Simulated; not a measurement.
# GeCl2 monolayer (1T): following an unstable mode, part 2 of 3

Aim: this structure of GeCl2 monolayer (1T) is to be tested for unstable modes, and one is followed downhill.

DFT PBE, scalar-relativistic, plane waves, PAW; PAW set soft_1.

So far, highest frequency on the path or at a solved wavevector (cm⁻¹): step 2 (the dispersion) 247. Also lowest frequency on the path (cm⁻¹): step 2 -91.2.

### Step 6. Relaxing from the distorted cell

Starting from the lowest point found, all atoms and the cell are let go, so that strain and other modes of the same symmetry can join in.

input.yaml reads:

```yaml
crystal:
  lattice:
    - [3.9388706285, 0.0, 0.0]
    - [1.9694353143, 10.2334860795, 0.0]
    - [0.0, 0.0, 29.2]
  atoms:
    - { symbol: Ge, position: [-0.0325772823, 0.0, 0.3424657534] }
    - { symbol: Ge, position: [0.3659115797, 0.3333333333, 0.3424657534] }
    - { symbol: Ge, position: [0.6666668844, 0.6666666667, 0.3424657534] }
    - { symbol: Cl, position: [0.8533457058, 0.2222222222, 0.3928477718] }
    - { symbol: Cl, position: [0.2259275833, 0.5555555556, 0.3928477718] }
    - { symbol: Cl, position: [0.587393512, 0.8888888889, 0.3928477718] }
    - { symbol: Cl, position: [0.4799867951, 0.1111111111, 0.2920837351] }
    - { symbol: Cl, position: [0.7459400836, 0.4444444444, 0.2920837351] }
    - { symbol: Cl, position: [0.1074052997, 0.7777777778, 0.2920837351] }
  periodic: [true, true, false]
kpoints:
  mp_grid: { grid: [6, 6, 1] }
hamiltonian:
  xc: pbe
  pseudopotentials: { kind: paw, paw: { folder: soft_1 } }
scf:
  occupations: { method: fixed }
output:
  forces: true
  stress: true
  eigenvalues: true
  write_density: true
  write_potential: true
  elf: true
  volumetric_format: npy
relax:
  adjacent_minimum: "off"
  f_tol: 0.002
  max_steps: 120
  cell: { stress_2d_tol: 0.005 }
```

Run with:

```sh
dft run input.yaml --threads 8 --pin off --max-ram 16384MiB --backend cpu --events-out ev --progress --plain --runs-dir out
```

Numbers of over 12 decimals in the logs are rounded to 6 here.

The log of the run:

```text
[...]
Crystal: 9 atoms, lattice volume = 1177.005 Å³
Basis set: ecut = 420 eV, 23133 PW (Γ), exchange–correlation on 54×144×400 points (8 copies of the dense FFT grid, shifted against one another)
Bands: 51, of which v1, the nominal top of the filled ones, is band 42 counted from 1 (41 counted from 0)
Symmetry: 2 space group operations
[...]
k-points: 20 of 36
[...]
SCF iter   1: F=—  HF=-19370.176690 eV  |F-HF|=—  |Δ(HF+E_count)|=         —  Δρ=1.33e-2  dr2=4.52e0  ethr=3.10e-3  ⟨swp⟩=6.0  Hψ=4129  notcnv=0  defer=131
[...]
SCF iter   9: F=-19368.916423 eV  HF=-19368.916423 eV  |F-HF|=3.12e-8  |Δ(HF+E_count)|=   1.09e-8  Δρ=1.47e-6  dr2=4.86e-8  ethr=1.19e-10  ⟨swp⟩=27.4  Hψ=10867  notcnv=0
SCF 1 converged in 9 iterations: F = -19368.916423 eV  dr2 = 4.86e-8
[...]
relax step   1: F+E_penalty+E_count = -19368.91642278 eV  Δ(F+E_penalty+E_count) = +0.000e0 eV  max|allowed force component| = 9.774e-2 eV/Å  Δτ_max = 0.0000 Å  P = +0.359 N/m  Ω = 1177.005 Å³  fix = [c, alpha, beta]  reactions: c +0.000 N/m; alpha +0.000, beta +0.000 N/m/rad  (9 SCF iters, dr2 threshold 1.00e-7 eV, accepted)
Crystal: 9 atoms, lattice volume = 1186.911 Å³
Basis set: ecut = 420 eV, 23269 PW (Γ), exchange–correlation on 54×144×400 points (8 copies of the dense FFT grid, shifted against one another)
[...]
iter 1 solved again at ethr=8.07e-6 eV; its pass at ethr=3.10e-3 eV (dr2=6.78e-3 eV) is discarded
[...]
SCF iter   6: F=-19368.926071 eV  HF=-19368.926071 eV  |F-HF|=1.48e-7  |Δ(HF+E_count)|=   2.92e-7  Δρ=3.89e-6  dr2=2.81e-7  ethr=7.11e-10  ⟨swp⟩=24.0  Hψ=11035  notcnv=0
SCF 2 converged in 6 iterations: F = -19368.926071 eV  dr2 = 2.81e-7
relax step   2: F+E_penalty+E_count = -19368.92607123 eV  Δ(F+E_penalty+E_count) = -9.648e-3 eV  max|allowed force component| = 7.608e-2 eV/Å  Δτ_max = 0.0410 Å  P = +0.014 N/m  Ω = 1186.911 Å³  energy of the carried Pulay correction = -1.224e-4 eV  fix = [c, alpha, beta]  reactions: c -0.000 N/m; alpha +0.000, beta -0.000 N/m/rad  (6 SCF iters, dr2 threshold 5.97e-7 eV, accepted)
Crystal: 9 atoms, lattice volume = 1194.140 Å³
Basis set: ecut = 420 eV, 23401 PW (Γ), exchange–correlation on 54×144×400 points (8 copies of the dense FFT grid, shifted against one another)
[...]
SCF iter   6: F=-19368.931607 eV  HF=-19368.931607 eV  |F-HF|=1.64e-8  |Δ(HF+E_count)|=   6.51e-8  Δρ=2.16e-6  dr2=4.32e-8  ethr=4.31e-10  ⟨swp⟩=12.8  Hψ=7966  notcnv=0
SCF 3 converged in 6 iterations: F = -19368.931607 eV  dr2 = 4.32e-8
relax step   3: F+E_penalty+E_count = -19368.93160688 eV  Δ(F+E_penalty+E_count) = -5.536e-3 eV  max|allowed force component| = 8.113e-2 eV/Å  Δτ_max = 0.0215 Å  P = -0.014 N/m  Ω = 1194.140 Å³  energy of the carried Pulay correction = -2.110e-4 eV  fix = [c, alpha, beta]  reactions: c +0.000 N/m; alpha -0.000, beta -0.000 N/m/rad  (6 SCF iters, dr2 threshold 3.62e-7 eV, accepted)
[... from here on, the SCF cycles and remarks between the steps are left out ...]
relax step   4: F+E_penalty+E_count = -19368.94117918 eV  Δ(F+E_penalty+E_count) = -9.572e-3 eV  max|allowed force component| = 1.084e-1 eV/Å  Δτ_max = 0.0577 Å  P = -0.117 N/m  Ω = 1212.973 Å³  energy of the carried Pulay correction = -4.395e-4 eV  fix = [c, alpha, beta]  reactions: c +0.000 N/m; alpha +0.000, beta +0.000 N/m/rad  (6 SCF iters, dr2 threshold 4.11e-7 eV, accepted)
relax step   5: F+E_penalty+E_count = -19368.96556771 eV  Δ(F+E_penalty+E_count) = -2.439e-2 eV  max|allowed force component| = 4.484e-2 eV/Å  Δτ_max = 0.1600 Å  P = -0.074 N/m  Ω = 1232.222 Å³  energy of the carried Pulay correction = -6.693e-4 eV  fix = [c, alpha, beta]  reactions: c -0.000 N/m; alpha +0.000, beta +0.000 N/m/rad  (7 SCF iters, dr2 threshold 7.35e-7 eV, accepted)
relax step   6: F+E_penalty+E_count = -19368.95299415 eV  Δ(F+E_penalty+E_count) = +1.257e-2 eV  max|allowed force component| = 2.214e-1 eV/Å  Δτ_max = 0.1672 Å  P = +0.296 N/m  Ω = 1250.644 Å³  energy of the carried Pulay correction = -8.858e-4 eV  fix = [c, alpha, beta]  (8 SCF iters, dr2 threshold 1.26e-7 eV, rejected (line search))
relax step   7: F+E_penalty+E_count = -19368.96901364 eV  Δ(F+E_penalty+E_count) = -3.446e-3 eV  max|allowed force component| = 1.096e-1 eV/Å  Δτ_max = 0.0836 Å  P = -0.024 N/m  Ω = 1239.124 Å³  energy of the carried Pulay correction = -7.508e-4 eV  fix = [c, alpha, beta]  reactions: c +0.000 N/m; alpha -0.000, beta +0.000 N/m/rad  (12 SCF iters, accepted)
relax step   8: F+E_penalty+E_count = -19368.96207067 eV  Δ(F+E_penalty+E_count) = +6.943e-3 eV  max|allowed force component| = 1.905e-1 eV/Å  Δτ_max = 0.0819 Å  P = +0.048 N/m  Ω = 1242.904 Å³  energy of the carried Pulay correction = -7.952e-4 eV  fix = [c, alpha, beta]  (6 SCF iters, dr2 threshold 7.50e-7 eV, rejected (line search))
relax step   9: F+E_penalty+E_count = -19368.97174108 eV  Δ(F+E_penalty+E_count) = -2.727e-3 eV  max|allowed force component| = 2.324e-2 eV/Å  Δτ_max = 0.0233 Å  P = +0.002 N/m  Ω = 1238.971 Å³  energy of the carried Pulay correction = -7.490e-4 eV  fix = [c, alpha, beta]  reactions: c +0.000 N/m; alpha +0.000, beta +0.000 N/m/rad  (13 SCF iters, accepted)
relax step  10: F+E_penalty+E_count = -19368.97232532 eV  Δ(F+E_penalty+E_count) = -5.842e-4 eV  max|allowed force component| = 4.934e-3 eV/Å  Δτ_max = 0.0228 Å  P = -0.013 N/m  Ω = 1239.863 Å³  energy of the carried Pulay correction = -7.595e-4 eV  fix = [c, alpha, beta]  reactions: c +0.000 N/m; alpha +0.000, beta -0.000 N/m/rad  (7 SCF iters, dr2 threshold 3.37e-8 eV, accepted)
relax step  11: F+E_penalty+E_count = -19368.97236794 eV  Δ(F+E_penalty+E_count) = -4.262e-5 eV  max|allowed force component| = 5.977e-3 eV/Å  Δτ_max = 0.0075 Å  P = -0.016 N/m  Ω = 1239.615 Å³  energy of the carried Pulay correction = -7.566e-4 eV  fix = [c, alpha, beta]  reactions: c -0.000 N/m; alpha +0.000, beta -0.000 N/m/rad  (7 SCF iters, dr2 threshold 1.52e-9 eV, accepted)
relax step  12: F+E_penalty+E_count = -19368.97240819 eV  Δ(F+E_penalty+E_count) = -4.025e-5 eV  max|allowed force component| = 9.369e-4 eV/Å  Δτ_max = 0.0017 Å  P = -0.009 N/m  Ω = 1239.199 Å³  energy of the carried Pulay correction = -7.517e-4 eV  fix = [c, alpha, beta]  reactions: c +0.000 N/m; alpha +0.000, beta +0.000 N/m/rad  (6 SCF iters, dr2 threshold 2.23e-9 eV, accepted)
relax step  13: F+E_penalty+E_count = -19368.97242111 eV  Δ(F+E_penalty+E_count) = -1.292e-5 eV  max|allowed force component| = 2.168e-3 eV/Å  Δτ_max = 0.0015 Å  P = -0.004 N/m  Ω = 1238.480 Å³  energy of the carried Pulay correction = -7.432e-4 eV  fix = [c, alpha, beta]  reactions: c +0.000 N/m; alpha +0.000, beta +0.000 N/m/rad  (7 SCF iters, dr2 threshold 2.05e-10 eV, accepted)
relax step  14: F+E_penalty+E_count = -19368.97242932 eV  Δ(F+E_penalty+E_count) = -8.214e-6 eV  max|allowed force component| = 2.514e-3 eV/Å  Δτ_max = 0.0043 Å  P = -0.001 N/m  Ω = 1238.151 Å³  energy of the carried Pulay correction = -7.393e-4 eV  fix = [c, alpha, beta]  reactions: c -0.000 N/m; alpha +0.000, beta -0.000 N/m/rad  (7 SCF iters, dr2 threshold 2.94e-10 eV, accepted)
relax step  15: F+E_penalty+E_count = -19368.97243343 eV  Δ(F+E_penalty+E_count) = -4.107e-6 eV  max|allowed force component| = 6.714e-4 eV/Å  Δτ_max = 0.0014 Å  P = +0.001 N/m  Ω = 1238.101 Å³  energy of the carried Pulay correction = -7.387e-4 eV  fix = [c, alpha, beta]  reactions: c -0.000 N/m; alpha -0.000, beta -0.000 N/m/rad  (6 SCF iters, dr2 threshold 3.95e-10 eV, accepted)
relax step  16: F+E_penalty+E_count = -19368.97355025 eV  Δ(F+E_penalty+E_count) = -1.117e-3 eV  max|allowed force component| = 4.848e-4 eV/Å  Δτ_max = 0.0000 Å  P = +0.004 N/m  Ω = 1238.101 Å³  fix = [c, alpha, beta]  reactions: c -0.000 N/m; alpha +0.000, beta -0.000 N/m/rad  stress off target by 6.33e-3 N/m on what of the cell is left free  SCF on the basis re-selected at this cell (its energy is not comparable with the rows above)  (9 SCF iters)
relax step  17: F+E_penalty+E_count = -19368.97354807 eV  Δ(F+E_penalty+E_count) = +2.184e-6 eV  max|allowed force component| = 9.319e-4 eV/Å  Δτ_max = 0.0015 Å  P = -0.000 N/m  Ω = 1238.653 Å³  energy of the carried Pulay correction = -7.136e-6 eV  fix = [c, alpha, beta]  reactions: c -0.000 N/m; alpha +0.000, beta -0.000 N/m/rad  (7 SCF iters, dr2 threshold 5.98e-11 eV, accepted)
[...]
SCF iter   1: F=—  HF=-19368.973412 eV  |F-HF|=—  |Δ(HF+E_count)|=         —  Δρ=4.38e-6  dr2=1.73e-7  ethr=4.00e-7  ⟨swp⟩=4.8  Hψ=7788  notcnv=0  defer=140
eigensolver tolerance schedule: the retry pair's looser diagonalisation over-reported the residual by 1944.01 of it (diagonalisation noise at 0.33 of the residual, at the tolerance the schedule requests for it); recorded, not acted on — ethr = c·dr2/N_el stays at c = 1.0e-1
[...]
SCF iter   2: F=—  HF=-19368.973509 eV  |F-HF|=—  |Δ(HF+E_count)|=   9.69e-5  Δρ=3.31e-6  dr2=2.35e-7  ethr=2.06e-10  ⟨swp⟩=4.8  Hψ=3214  notcnv=0  defer=140
[...]
SCF iter  10: F=-19368.973556 eV  HF=-19368.973556 eV  |F-HF|=4.73e-11  |Δ(HF+E_count)|=  4.07e-10  Δρ=3.73e-10  dr2=3.47e-15  ethr=1.00e-12  ⟨swp⟩=20.8  Hψ=6473  notcnv=0
SCF 18 converged in 10 iterations: F = -19368.973556 eV  dr2 = 3.47e-15
relax step  18: F+E_penalty+E_count = -19368.97355571 eV  Δ(F+E_penalty+E_count) = -7.640e-6 eV  max|allowed force component| = 9.338e-4 eV/Å  Δτ_max = 0.0000 Å  P = -0.000 N/m  Ω = 1238.653 Å³  fix = [c, alpha, beta]  reactions: c -0.000 N/m; alpha +0.000, beta -0.000 N/m/rad  stress off target by 1.02e-3 N/m on what of the cell is left free  SCF on the basis re-selected at this cell (its energy is not comparable with the rows above)  (10 SCF iters)
[...]
WARN: The output density's exchange-correlation potential varies sharply where the density is thin. Do not read a vacuum level from v_tot or v_xc, or from such a field of the output density. On a cell that repeats whose density bears no net charge and no dipole along the vacuum's axis use v_es (v_loc + v_h of the components); under efield.dipole_correction with no amplitude use v_es + v_field, which holds any externa [...]
SCF converged after 10 iterations
Free energy (F): -19368.973556 eV
[...]
Internal energy: -19368.973556 eV  (E = F + TS)
E sigma→0 (E₀):  -19368.973556 eV
Fermi energy:    -7.010835 eV
[...]
--- Forces (eV/Å), atoms counted from 1 ---
  atom   1  Ge    -0.00049690     0.00067385    -0.00093377
  atom   2  Ge     0.00049690    -0.00067385     0.00093377
  atom   3  Ge     0.00000000     0.00000000     0.00000000
  atom   4  Cl    -0.00065054     0.00021045    -0.00088399
  atom   5  Cl     0.00024401     0.00066179    -0.00003388
  atom   6  Cl     0.00014299    -0.00053026     0.00043454
  atom   7  Cl     0.00065054    -0.00021045     0.00088399
  atom   8  Cl    -0.00014299     0.00053026    -0.00043454
  atom   9  Cl    -0.00024401    -0.00066179     0.00003388
  max |Σ_I F_I| component: 1.08e-19 eV/Å
--- 2D stress c σ (N/m, compression-positive) ---
        0.000217      -0.000132       0.000000
       -0.000132      -0.001009      -0.000000
        0.000000      -0.000000      -0.000000
  P = ½ c Tr σ = -0.0004 N/m
--- Band table (eV; the first three rows and the last of 20) ---
  k-point 0: bands = [... 38 lower, -8.2668, -7.8419, -7.4962, -7.3505, -4.3572, -3.5308, -3.2674, -3.0345, ... 5 higher]
  k-point 1: bands = [... 38 lower, -8.3000, -7.7447, -7.5259, -7.3248, -4.2966, -3.5201, -3.2857, -2.9870, ... 5 higher]
  k-point 2: bands = [... 38 lower, -8.3111, -7.6220, -7.5311, -7.3068, -4.1737, -3.4598, -3.2974, -2.9327, ... 5 higher]
  k-point 19: bands = [... 38 lower, -8.4131, -7.5180, -7.1950, -7.0323, -3.2826, -3.1444, -2.6821, -2.2966, ... 5 higher]
--- Relaxed structure (16 steps of the walk, 14 accepted, 2 SCFs on fresh bases) ---
  F+E_penalty+E_count = -19368.97355571 eV   max|allowed force component| = 9.338e-4 eV/Å   (the final SCF, on the basis selected at the relaxed cell)
  cell:  # Å, volume = 1238.6528 Å³
    - [4.140352, -0.071128, 0]
    - [1.885380, 10.213023, 0]
    - [0, 0, 29.2]
  atoms:
    - { symbol: Ge, position: [-0.038405, -0.00349699, 0.344963] }
    - { symbol: Ge, position: [0.371738, 0.336830, 0.339969] }
    - { symbol: Ge, position: [0.666667, 0.666667, 0.342466] }
    - { symbol: Cl, position: [0.789972, 0.249839, 0.392732] }
    - { symbol: Cl, position: [0.221472, 0.549057, 0.388738] }
    - { symbol: Cl, position: [0.624895, 0.878102, 0.395238] }
    - { symbol: Cl, position: [0.543361, 0.083495, 0.292200] }
    - { symbol: Cl, position: [0.708439, 0.455231, 0.289693] }
    - { symbol: Cl, position: [0.111861, 0.784277, 0.296194] }
```

Wall time 4.2 min (8 threads of Arm Neoverse V2, shared host); peak memory 3.5 GiB; 33 min of CPU time.

Step by step:

| step | energy less that of the first step (eV) | largest force component (eV/Å) | volume (Å³) |
| --- | --- | --- | --- |
| 1 | 0.0000 | 0.0977 | 1177.00 |
| 2 | -0.0096 | 0.0761 | 1186.91 |
| 3 | -0.0152 | 0.0811 | 1194.14 |
| 4 | -0.0248 | 0.1085 | 1212.97 |
| 5 | -0.0491 | 0.0448 | 1232.22 |
| 6 | -0.0366 | 0.2214 | 1250.64 |
| 7 | -0.0526 | 0.1096 | 1239.12 |
| 8 | -0.0456 | 0.1905 | 1242.90 |
| 9 | -0.0553 | 0.0232 | 1238.97 |
| 10 | -0.0559 | 0.0049 | 1239.86 |
| 11 | -0.0559 | 0.0060 | 1239.61 |
| 12 | -0.0560 | 0.0009 | 1239.20 |
| 13 | -0.0560 | 0.0022 | 1238.48 |
| 14 | -0.0560 | 0.0025 | 1238.15 |
| 15 | -0.0560 | 0.0007 | 1238.10 |
| 16* | -0.0571 | 0.0005 | 1238.10 |
| 17 | -0.0571 | 0.0009 | 1238.65 |
| 18* | -0.0571 | 0.0009 | 1238.65 |

Relaxation steps marked * repeat the geometry before them on a plane-wave basis chosen anew for their cell, so energy and pressure can jump there. Relaxation steps 6, 8 were tried and not accepted.

The run keeps the 2 symmetry operations that it works with, so distortions that break them were not tested.

| cell as run | before | after | change |
| --- | --- | --- | --- |
| a (Å) | 3.939 | 4.141 | +5.1 % |
| b (Å) | 10.421 | 10.386 | -0.3 % |
| γ (°) | 79.11 | 80.52 | +1.8 % |

The atoms that moved most (Å, along periodic axes as changes of fractional coordinates times the final cell, across vacuum about the mean position):

| atom | dx | dy | dz | length |
| --- | --- | --- | --- | --- |
| Cl7 | 0.210 | -0.287 | 0.003 | 0.355 |
| Cl4 | -0.210 | 0.287 | -0.003 | 0.355 |
| Cl8 | -0.135 | 0.113 | -0.070 | 0.189 |
| Cl6 | 0.135 | -0.113 | 0.070 | 0.189 |
| Cl9 | 0.031 | 0.066 | 0.120 | 0.140 |
| Cl5 | -0.031 | -0.066 | -0.120 | 0.140 |
| Ge1 | -0.031 | -0.035 | 0.073 | 0.087 |
| Ge2 | 0.031 | 0.035 | -0.073 | 0.087 |

The relaxed structure:

```cif
data_structure
_symmetry_space_group_name_H-M 'P 1'
_symmetry_Int_Tables_number 1
_cell_length_a 4.1410
_cell_length_b 10.3856
_cell_length_c 29.2000
_cell_angle_alpha 90.000
_cell_angle_beta 90.000
_cell_angle_gamma 80.525
_cell_volume 1238.65
loop_
_atom_site_label
_atom_site_type_symbol
_atom_site_fract_x
_atom_site_fract_y
_atom_site_fract_z
_atom_site_occupancy
Ge1 Ge 0.96160 0.99650 0.34496 1
Ge2 Ge 0.37174 0.33683 0.33997 1
Ge3 Ge 0.66667 0.66667 0.34247 1
Cl4 Cl 0.78997 0.24984 0.39273 1
Cl5 Cl 0.22147 0.54906 0.38874 1
Cl6 Cl 0.62489 0.87810 0.39524 1
Cl7 Cl 0.54336 0.08349 0.29220 1
Cl8 Cl 0.70844 0.45523 0.28969 1
Cl9 Cl 0.11186 0.78428 0.29619 1
```

Numbers from this step:

```yaml
gap_on_the_k_mesh: 2.654 eV
area_per_atom: 4.713 Å²
```

Electrostatic potential energy in the bc plane at fractional x = 0.667, with atoms of Ge and Cl within 0.2 Å of it. With pseudopotentials it is smooth inside the atoms' cores, unlike the true potential.

Ten even steps from '_' (-23 eV) to '@' (0 eV), each cell a mean:
```
@@@@@@@@@@@@@@@@@@@@@@@@@@@@@@@@@@@@@@@@@@@@@@@@@@@@@@@@@@
@@@@@@@@@@@@@@@@@@@@@@@@@@@@@@@@@@@@@@@@@@@@@@@@@@@@@@@@@@
@@@@@@@@@@@@@@@@@@@@@@@@@@@@@@@@@@@@@@@@@@@@@@@@@@@@@@@@@@
@@@@@@@@@@@@@@@@@@@@@@@@@@@@@@@@@@@@@@@@@@@@@@@@@@@@@@@@@@
@@@@@@@@@@@@@@@@@@@@@@@@@@@@@@@@@@@@@@@@@@@@@@@@@@@@@@@@@@
@@@@@@@@@@@@@@@@@@@@@@@@@@@@@@@@@@@@@@@@@@@@@@@@@@@@@@@@@@
@@@@@@@@@@@@@@@@@@@@@@@@@@@@@@@@@@@@@@@@@@@@@@@@@@@@@@@@@@
@@@@@@@@@@@@@@@@@@@@@@@@@@@@@@@@@@@@@@@@@@@@@@@@@@@@@@@@@@
@@@@@@@@@@@@@@@@@@@@@@@@@@@@@@@@@@@@@@@@@@@@@@@@@@@@@@@@@@
@@@@@@@@@@@@@@@@@@@@@@@@@@@@@@@@@@@@@@@@@@@@@@@@@@@@@@@@@@
@@@@@@@@@@@@@@@@@@@@@@@@@@@@@@@@@@@@@@@@@@@@@@@@@@@@@@@@@@
@@@@@@@@@@@@@@@@@@@@@@@@@@@@@@@@@@@@@@@@@@@@@@@@@@@@@@@@@@
@@@@@@@@@@@@@@@@@@@@@@@@@@@@@@@@@@@@@@@@@@@@@@@@@@@@@@@@@@
@@@@@@@@@@@@%%%%%%@@@@@@@@@@@@@@@@@@@@@@@@@@@@%%##****%%@@
%%@@@@@@%%**..____::##@@@@@@@@@@%%%%##########--______..**
****##%%%%%%##******####%%%%%%%%++..________==####**######
++::..::++%%%%%%%%####==::..::==**++==----++##%%@@@@@@%%##
##======##@@@@@@@@@@%%++--::::++%%@@@@@@@@@@@@@@@@@@@@@@@@
@@@@@@@@@@@@@@@@@@@@@@@@@@@@@@@@@@@@@@@@@@@@@@@@@@@@@@@@@@
@@@@@@@@@@@@@@@@@@@@@@@@@@@@@@@@@@@@@@@@@@@@@@@@@@@@@@@@@@
@@@@@@@@@@@@@@@@@@@@@@@@@@@@@@@@@@@@@@@@@@@@@@@@@@@@@@@@@@
@@@@@@@@@@@@@@@@@@@@@@@@@@@@@@@@@@@@@@@@@@@@@@@@@@@@@@@@@@
@@@@@@@@@@@@@@@@@@@@@@@@@@@@@@@@@@@@@@@@@@@@@@@@@@@@@@@@@@
@@@@@@@@@@@@@@@@@@@@@@@@@@@@@@@@@@@@@@@@@@@@@@@@@@@@@@@@@@
```
Columns run along b (10.4 Å; values clipped at the 3rd and 97th percentile), rows up along c (29.2 Å). Atoms in or near the plane, at fractional coordinates: Ge at (0.67, 0.34), Cl at (0.88, 0.40), Cl at (0.46, 0.29).

[end of part 2 of 3]

[Logs are printed without paths, hosts, clocks, repeated set-up lines and the standing remarks that a program may print on its own settings, such as how far it seeks lower states.]

[Hosts, paths, dates, database ids (printed as entryN), source tags and the programs' standing remarks are cut or masked in the printed files.]
